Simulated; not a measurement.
# Electron–phonon scattering in SnPt3 (Pm-3m), part 4 of 6

How good a conductor is SnPt3 (Pm-3m) when only phonons scatter, and how much computing does the answer need?

DFT PBEsol, scalar-relativistic, plane waves, PAW.

So far, log mean phonon energy ħω_log (meV): step 4 (electron–phonon run: q 2×2×2, k 4×4×4, scattering 8×8×8) 7.69; step 6 (k-mesh 6×6×6, occupations Fermi-Dirac, smearing width 0.25 eV) 7.67. The relaxed cell has a = 4.006 Å (conventional setting).

### 7. Coupling and resistivity: shifted k mesh

The k mesh is shifted off the zone centre.

Input file input.yaml:

```yaml
crystal:
  lattice:
    - [4.0063054515, 0.0, 0.0]
    - [0.0, 4.0063054515, 0.0]
    - [0.0, 0.0, 4.0063054515]
  atoms:
    - { symbol: Sn, position: [0.0, 0.0, 0.0] }
    - { symbol: Pt, position: [0.0, 0.5, 0.5] }
    - { symbol: Pt, position: [0.5, 0.0, 0.5] }
    - { symbol: Pt, position: [0.5, 0.5, 0.0] }
kpoints:
  mp_grid: { grid: [4, 4, 4], shift: [0.5, 0.5, 0.5] }
hamiltonian:
  xc: pbesol
scf:
  occupations: { method: methfessel_paxton, width: 0.2 }
output:
  eigenvalues: true
phonons:
  method: dfpt
  qmesh: [2, 2, 2]
  temperatures: { t_max: 1000, t_step: 50 }
  qpath:
    path:
      - [[0.0, 0.0, 0.0], [0.0, 0.5, 0.0], [0.5, 0.5, 0.0], [0.0, 0.0, 0.0], [0.5, 0.5, 0.5], [0.0, 0.5, 0.0]]
      - [[0.5, 0.5, 0.5], [0.5, 0.5, 0.0]]
    npoints: 10
  electrical_resistivity:
    mesh: [8, 8, 8]
    temperatures: [20.0, 50.0, 77.0, 100.0, 150.0, 200.0, 300.0, 400.0, 600.0, 800.0]
  superconductivity: { mesh: [8, 8, 8], eliashberg_equations: false }
  electron_occupations: "off"
```

Started as:

```
$ dft run input.yaml --threads 4 --pin off --max-ram 10240MiB --backend cpu --events-out ev --progress --plain --runs-dir out
```

Numbers of over 12 decimals in the logs are rounded to 6 here.

The program printed:

```text
[the first part of the log is left out]
  E_hartree    = 2153.498408
  E_xc         = -1161.499959
  E_vxc        = -1006.262296  (∫ρ·V_xc dr)
  E_paw        = -32020.068696  (= ΣΔE_a)
  E_vpaw       = -1236.604621  (= ΣTr[D̂ρ^β])
  E_aug_tail   = 0.000592  (compensation charges beyond the density's cutoff)
  E_ewald      = -9573.556691
  E_core_change = 1.145783  (= ΣΔE_core)
  E_smearing   = -0.002032  (= −TS)
  E_closure    = -0.000000  (closes the sum)
  Σ components = -43102.761207   (vs F -43102.761207, Δ=0.00e0)
--- Band table (eV) ---
  k-point 0: bands = ["-77.0814", "-77.0606", "-77.0606", "-31.4154", "-31.3853", "-31.3853", "-31.2937", "-31.2937", "-31.2706", "-31.1878", "-31.1471", "-31.1471", "-0.4381", "-0.4381", "-0.4288", "-0.4279", "-0.4279", "9.9189", "14.5581", "15.6527", "15.6821", "15.6821", "16.0077", "16.0077", "17.5245", "18.4421", "18.4421", "19.4139", "19.4139", "19.9439", "19.9439", "20.3827", "20.4446", "21.3496", "22.1759", "22.1759", "25.8073", "27.2333", "27.2333", "28.5088", "29.8311"]
  k-point 1: bands = ["-77.0763", "-77.0656", "-77.0605", "-31.3932", "-31.3565", "-31.3497", "-31.3210", "-31.2839", "-31.2560", "-31.2476", "-31.1654", "-31.1599", "-0.4297", "-0.4285", "-0.4232", "-0.4210", "-0.4059", "11.1364", "13.8903", "15.3749", "15.7954", "16.1966", "16.2721", "16.6538", "17.3778", "17.6990", "17.7695", "18.7047", "18.8495", "19.0226", "19.5710", "19.8514", "20.0139", "21.0692", "22.8851", "23.7900", "25.0188", "25.8811", "27.4901", "29.2615", "30.3680"]
  k-point 2: bands = ["-77.0722", "-77.0663", "-77.0640", "-31.4056", "-31.3779", "-31.3443", "-31.3197", "-31.2824", "-31.2681", "-31.2114", "-31.1903", "-31.1375", "-0.4399", "-0.4240", "-0.4235", "-0.4143", "-0.3890", "11.9602", "14.2787", "14.8324", "16.0388", "16.2425", "16.4435", "16.8852", "17.0892", "17.3445", "17.8283", "18.6726", "18.9109", "18.9849", "19.2644", "19.4409", "20.0245", "20.3566", "22.2129", "22.7595", "24.4608", "27.3461", "27.5896", "28.7612", "30.6116"]
  k-point 3: bands = ["-77.0699", "-77.0663", "-77.0663", "-31.4324", "-31.3966", "-31.3966", "-31.3899", "-31.2157", "-31.2157", "-31.2077", "-31.1418", "-31.1418", "-0.4416", "-0.4416", "-0.4406", "-0.3925", "-0.3925", "11.9541", "14.4233", "15.3489", "15.3489", "16.7578", "17.0592", "17.0592", "17.4677", "17.4677", "17.8477", "18.3822", "19.0004", "19.0004", "19.5670", "19.5670", "20.4377", "21.1268", "21.4715", "21.4715", "23.3431", "25.1838", "25.1838", "27.3944", "33.0305"]
--- Phonons (Γ-DFPT): 3 representative perturbations + reference (Σ response iterations 15) ---
  ASR residual: 1.907e-5 → 0.000e0 eV/Å²; symmetrization residual: 2.971e-7 eV/Å²
  ASR residual per site (eV/Å²): 1.91e-5 1.63e-5 1.63e-5 1.63e-5
  Γ frequencies (cm⁻¹): 0.00 0.00 0.00 89.46 89.46 89.46 102.37 102.37 102.37 173.61 173.61 173.61
--- Phonons (arbitrary-q DFPT): 4 irreducible q on the 2×2×2 mesh ---
  q = [0.0000, 0.0000, 0.0000] (star 1, of the zone-centre solve; hermiticity 6.07e-8, symmetrization 2.22e-12): -0.00 -0.00 -0.00 89.46 89.46 89.46 102.37 102.37 102.37 173.61 173.61 173.61
  q = [0.0000, 0.0000, -0.5000] (star 3, 7 solved perturbations in 52 linear systems a pass and spin channel, the states on 8 of 64 k-point pairs; hermiticity 5.62e-8, symmetrization 1.98e-12): 66.85 66.85 71.93 71.93 89.12 113.77 118.03 138.08 138.08 147.40 147.40 168.14
  q = [0.0000, -0.5000, -0.5000] (star 3, 7 solved perturbations in 52 linear systems a pass and spin channel, the states on 8 of 64 k-point pairs; hermiticity 7.79e-8, symmetrization 4.75e-13): 34.02 77.41 77.41 83.46 93.69 93.69 111.91 131.94 146.39 158.40 158.60 158.60
  q = [-0.5000, -0.5000, -0.5000] (star 1, 3 solved perturbations in 20 linear systems a pass and spin channel, the states on 8 of 64 k-point pairs; hermiticity 5.65e-8, symmetrization 2.27e-12): -14.00 -14.00 -14.00 77.06 77.06 77.06 77.10 77.10 178.72 178.72 178.72 181.66
  sum rule: each row above includes the acoustic sum rule's correction from the zone centre's row sums; it moved no ω² by more than (0.21 cm⁻¹)²
  mesh force constants: q→R imaginary residual 1.29e-17; ASR residual 1.907e-5 → 0.000e0 eV/Å²; symmetrization residual 7.994e-15 eV/Å²
  interpolated dispersion: 62 rows × 12 modes
  density of states and harmonic sums: on the 16×16×16 q-mesh, interpolated from the force constants of a 2×2×2 supercell (no non-analytic term)
  largest difference from the sums on the solved wave vectors: F 2.03e-1 eV, S 2.67e-4 and C_V 6.39e-5 eV/K
  zero-point energy: 0.080136 eV/cell   skipped modes (ω ≤ 0): 10, of them read as no rigid motion or as one in doubt: 7 (8.057e-3 modes/cell left out, lowest -14.00 cm⁻¹)   left out of the sums: 7.32e-4 of the cell's modes: C_V's classical limit lies that fraction below 3 k_B per atom; for a crystal, a wire or a layer, F and S can be off by more, and a phonons.interpolated_qmesh denser along its periods is the remedy for the sampling
Error: electrical resistivity: the mode of lowest frequency at the wavevector [-0.5000, -0.5000, -0.5000] is imaginary, -14.00 cm⁻¹ (written negative): the force constants describe an unstable lattice; relax the structure, enlarge phonons.supercell (under dfpt, kpoints.mp_grid), or, with a block electrical_resistivity or superconductivity, name a file of force constants under which the crystal is stable (phonons.electron_phonon_force_constants)
The harmonic force constants that this run solved are whole in <dir>
```

It took 19 s on 4 threads of Arm Neoverse V2, shared host; peak memory 0.52 GiB.

The run ended with an error.

The program's message: “electrical resistivity: the mode of lowest frequency at the wavevector [-0.5000, -0.5000, -0.5000] is imaginary, -14.00 cm⁻¹ (written negative): the force constants describe an unstable lattice; relax …”

The run stops because a mode is imaginary on the scattering mesh, where no scattering rate is defined; denser k meshes, other smearings and, between solved wavevectors, finer q meshes show whether the instability is real.

### 8. Resistivity: shifted k mesh, Fermi–Dirac smearing of 0.25 eV

A wider smearing, here an electronic temperature near 2,900 K, can hold a lattice whose soft mode comes from sharp features of the Fermi surface; what follows then describes hot electrons.

Changes to input.yaml since step 7:

```diff
@@ -15,3 +15,3 @@
 scf:
-  occupations: { method: methfessel_paxton, width: 0.2 }
+  occupations: { method: fermi_dirac, width: 0.25 }
 output:
```

The program printed:

```text
[...]
Crystal: 4 atoms, lattice volume = 64.303 Å³
Basis set: ecut = 420 eV, 1237 PW (Γ), exchange–correlation on 54×54×54 points (8 copies of the dense FFT grid, shifted against one another)
Bands: 43, of which v1, the nominal top of the filled ones, is band 34 counted from 1 (33 counted from 0)
Symmetry: 48 space group operations
k-points: 4 of 64
[...]
SCF iter   1: F=—  HF=-43102.954998 eV  |F-HF|=—  |Δ(HF+E_count)|=         —  Δρ=6.39e-3  dr2=2.67e-2  ethr=1.77e-3  ⟨swp⟩=7.2  Hψ=676  notcnv=0
[...]
SCF iter  10: F=-43102.948578 eV  HF=-43102.948578 eV  |F-HF|=1.46e-11  |Δ(HF+E_count)|=  1.46e-11  Δρ=2.24e-8  dr2=3.11e-13  ethr=1.00e-12  ⟨swp⟩=5.0  Hψ=620  notcnv=0
SCF 1 converged in 10 iterations: F = -43102.948578 eV  dr2 = 3.11e-13
[...]
k-points: 10 of 64
[...]
SCF iter   9: F=-43102.991196 eV  HF=-43102.991196 eV  |F-HF|=4.37e-11  |Δ(HF+E_count)|=  1.46e-11  Δρ=6.52e-8  dr2=2.61e-12  ethr=1.00e-12  ⟨swp⟩=3.0  Hψ=922  notcnv=0
SCF 2 converged in 9 iterations: F = -43102.991196 eV  dr2 = 2.61e-12
[...]
SCF iter   1: F=—  HF=-43102.954998 eV  |F-HF|=—  |Δ(HF+E_count)|=         —  Δρ=6.39e-3  dr2=2.67e-2  ethr=1.77e-3  ⟨swp⟩=7.2  Hψ=676  notcnv=0
[...]
SCF iter  10: F=-43102.948578 eV  HF=-43102.948578 eV  |F-HF|=1.46e-11  |Δ(HF+E_count)|=  1.46e-11  Δρ=2.20e-8  dr2=3.05e-13  ethr=1.00e-12  ⟨swp⟩=2.2  Hψ=316  notcnv=0
SCF 3 converged in 10 iterations: F = -43102.948578 eV  dr2 = 3.05e-13
[...]
SCF converged after 10 iterations
Free energy (F): -43102.948578 eV
[...]
Internal energy: -43102.588603 eV  (E = F + TS)
E sigma→0 (E₀):  -43102.768591 eV
Entropy (-TS):   -0.359974 eV (-89.994 meV/atom)
Fermi energy:    21.431776 eV
[...]
--- Band table (eV) ---
  k-point 0: bands = [... 30 lower, 19.9104, 20.3626, 20.4454, 21.3161, 22.1581, 22.1581, 25.8114, 27.2292, ... 5 higher]
  k-point 1: bands = [... 30 lower, 19.5476, 19.8265, 19.9878, 21.0343, 22.8825, 23.7864, 25.0173, 25.8699, ... 5 higher]
  k-point 2: bands = [... 30 lower, 19.2470, 19.4213, 20.0100, 20.3259, 22.1885, 22.7448, 24.4648, 27.3423, ... 5 higher]
  k-point 3: bands = [... 30 lower, 19.5480, 19.5480, 20.4247, 21.0972, 21.4545, 21.4545, 23.3451, 25.1612, ... 5 higher]
[...]
ASR residual: 1.751e-4 → 0.000e0 eV/Å²; symmetrization residual: 3.621e-7 eV/Å²
  ASR residual per site (eV/Å²): 5.54e-5 1.75e-4 1.75e-4 1.75e-4
[...]
--- Phonons (arbitrary-q DFPT): 4 irreducible q on the 2×2×2 mesh ---
[...]
interpolated dispersion: 62 rows × 12 modes
[...]
--- Electrical resistivity: potentials and phonons of a 2×2×2 supercell ---
[...]
at the Fermi level of each mesh (of a tensor a third of its trace):
[...]
8×8×8                     0.5134              2.5000    0.1998    0.2201           8.033
          4×4×4                    17.2854              2.2602    0.7513    9.4041          17.790
  resistivity on the deck's mesh, µΩ·cm:
[...]
20.00     5.0091e-1              no     5.0092e-1     5.0091e-1     5.0091e-1       7.9454e-1         5.0665e-1
     50.00      4.2254e0              no      4.2254e0      4.2254e0      4.2254e0        5.0191e0          4.2893e0
     77.00      8.2578e0              no      8.2578e0      8.2578e0      8.2578e0        9.3186e0          8.4488e0
    100.00      1.1606e1              no      1.1606e1      1.1606e1      1.1606e1        1.2928e1          1.1904e1
    150.00      1.8622e1              no      1.8622e1      1.8622e1      1.8622e1        2.0640e1          1.9130e1
    200.00      2.5483e1              no      2.5484e1      2.5483e1      2.5483e1        2.8422e1          2.6188e1
    300.00      3.9238e1              no      3.9238e1      3.9238e1      3.9238e1        4.4936e1          4.0227e1
    400.00      5.3238e1              no      5.3239e1      5.3238e1      5.3238e1        6.3104e1          5.4402e1
    600.00      8.1184e1              no      8.1185e1      8.1184e1      8.1184e1        1.0172e2          8.2311e1
    800.00      1.0656e2              no      1.0656e2      1.0656e2      1.0656e2        1.3931e2          1.0728e2
[...]
vibrations of 8 cells: unjudged by the run; compare a larger repeat
[...]
--- Superconductivity: potentials and phonons of a 2×2×2 supercell ---
[...]
mesh         λ    ħω_log (meV)  μ* declared at (meV)
          8×8×8    0.1998           8.033               10.031
          4×4×4    0.7513          17.790               19.426
  λ by the species' shares of the modes' patterns: Sn 0.0239, Pt 0.1759
[...]
0.08      0.001         0.001             -             -             -             -              -
      0.10      0.000         0.000             -             -             -             -              -
      0.12      0.000         0.000             -             -             -             -              -
      0.13      0.000         0.000             -             -             -             -              -
      0.14      0.000         0.000             -             -             -             -              -
      0.16      0.000         0.000             -             -             -             -              -
      0.20          -             -             -             -             -             -              -
[...]
vibrations of 8 cells: unjudged by the run; compare a larger repeat
[...]
```

Run time: 33 s. Hardware: 4 threads; peak memory 0.85 GiB.

A gap read on the k-mesh alone can miss the band edges.

Numbers from this step:

```
gap by band count                                 : 0.1384 eV
metallic on mesh                                  : no
gap on the k-mesh                                 : 0.1384 eV
direct gap on mesh                                : 0.3573 eV
VBM k                                             : 0.125, 0.125, 0.125
CBM k                                             : 0.375, 0.375, 0.375
zero point energy                                 : 0.08069 eV/cell
highest frequency, solved or plainly interpolated : 180.2 cm⁻¹
resistivity at 300 K                              : 39.24 μΩ cm
coupling constant λ                               : 0.1998
density of states at the Fermi level              : 0.5134 states/eV a spin and cell
log mean phonon energy ħω_log                     : 8.033 meV
transport coupling constant λ_tr                  : 0.2201, 0.2201, 0.2201 (xx, yy, zz)
Drude plasma energy                               : 2.5, 2.5, 2.5 eV (xx, yy, zz)
resistivity times mean free path                  : 33.79, 33.79, 33.79 × 10⁻¹⁶ Ω m² (xx, yy, zz)
second-moment phonon energy ħω₂                   : 10.03 meV
```

The Eliashberg function α²F has structure finer than the step of the table below, so its rows give means over 1 meV, whole bins alone (the curve runs from 0.087 to 22.3 meV). Peaks (meV: height): α²F 5.5: 0.108, 8.3: 0.0575, 10.7: 0.163, 11.3: 0.201, 20.9: 0.0891; α²F tr 5.5: 0.140, 8.3: 0.0624, 11.3: 0.24, 20.7: 0.0669.

The Eliashberg function α²F by phonon energy; means over each step:

| phonon energy (meV) | α²F | α²F tr |
| --- | --- | --- |
| 1 | 5.6e-5 | 2.8e-5 |
| 2 | 7.0e-4 | 3.5e-4 |
| 3 | 0.00793 | 0.00719 |
| 4 | 0.0331 | 0.0428 |
| 5 | 0.0780 | 0.0999 |
| 6 | 0.0695 | 0.0751 |
| 7 | 0.0325 | 0.0279 |
| 8 | 0.0458 | 0.0469 |
| 9 | 0.0352 | 0.0420 |
| 10 | 0.0484 | 0.0550 |
| 11 | 0.160 | 0.184 |
| 12 | 0.111 | 0.104 |
| 13 | 0.0770 | 0.0647 |
| 14 | 0.0506 | 0.0524 |
| 15 | 0.0368 | 0.0415 |
| 16 | 0.0207 | 0.0292 |
| 17 | 0.00966 | 0.0144 |
| 18 | 0.00743 | 0.00889 |
| 19 | 0.0109 | 0.0104 |
| 20 | 0.0264 | 0.0363 |
| 21 | 0.0511 | 0.0429 |

Resistivity, by row:

| T (K) | ρ_xx (μΩ cm) | ρ_yy | ρ_zz | ρ by Ziman's lowest order, mean | ρ by relaxation times, mean | within 2 % of the coarser mesh |
| --- | --- | --- | --- | --- | --- | --- |
| 20 | 0.5009 | 0.5009 | 0.5009 | 0.7945 | 0.5067 | no |
| 50 | 4.225 | 4.225 | 4.225 | 5.019 | 4.289 | no |
| 77 | 8.258 | 8.258 | 8.258 | 9.319 | 8.449 | no |
| 100 | 11.61 | 11.61 | 11.61 | 12.93 | 11.9 | no |
| 150 | 18.62 | 18.62 | 18.62 | 20.64 | 19.13 | no |
| 200 | 25.48 | 25.48 | 25.48 | 28.42 | 26.19 | no |
| 300 | 39.24 | 39.24 | 39.24 | 44.94 | 40.23 | no |
| 400 | 53.24 | 53.24 | 53.24 | 63.1 | 54.4 | no |
| 600 | 81.18 | 81.18 | 81.18 | 101.7 | 82.31 | no |
| 800 | 106.6 | 106.6 | 106.6 | 139.3 | 107.3 | no |

By its own test the run is not converged in the mesh. λ = 0.200 and 39.2 μΩ cm at 300 K, against 0.208 and 40.8 in the run with q 2×2×2, k 4×4×4, scattering 8×8×8 (-4.0 % and -3.9 %). The run's own test puts 27 % between its two finest meshes on the component of the resistivity at 300 K that moves most, more than that change; on the next coarser mesh the mean ρ changes by +2.7 % between the two runs, against -3.9 % on the finest. By the run's own test λ moves by 276 % between its two finest scattering meshes. A wide smearing, an electronic temperature of thousands of kelvin, holds the lattice stable and may only mask the instability.

(Part 4 of 6 ends here.)

[Logs are printed without paths, hosts, clocks, repeated set-up lines and the standing remarks that a program may print on its own settings, such as how far it seeks lower states.]

[Hosts, paths, dates, database ids (printed as entryN), source tags and the programs' standing remarks are cut or masked in the printed files.]
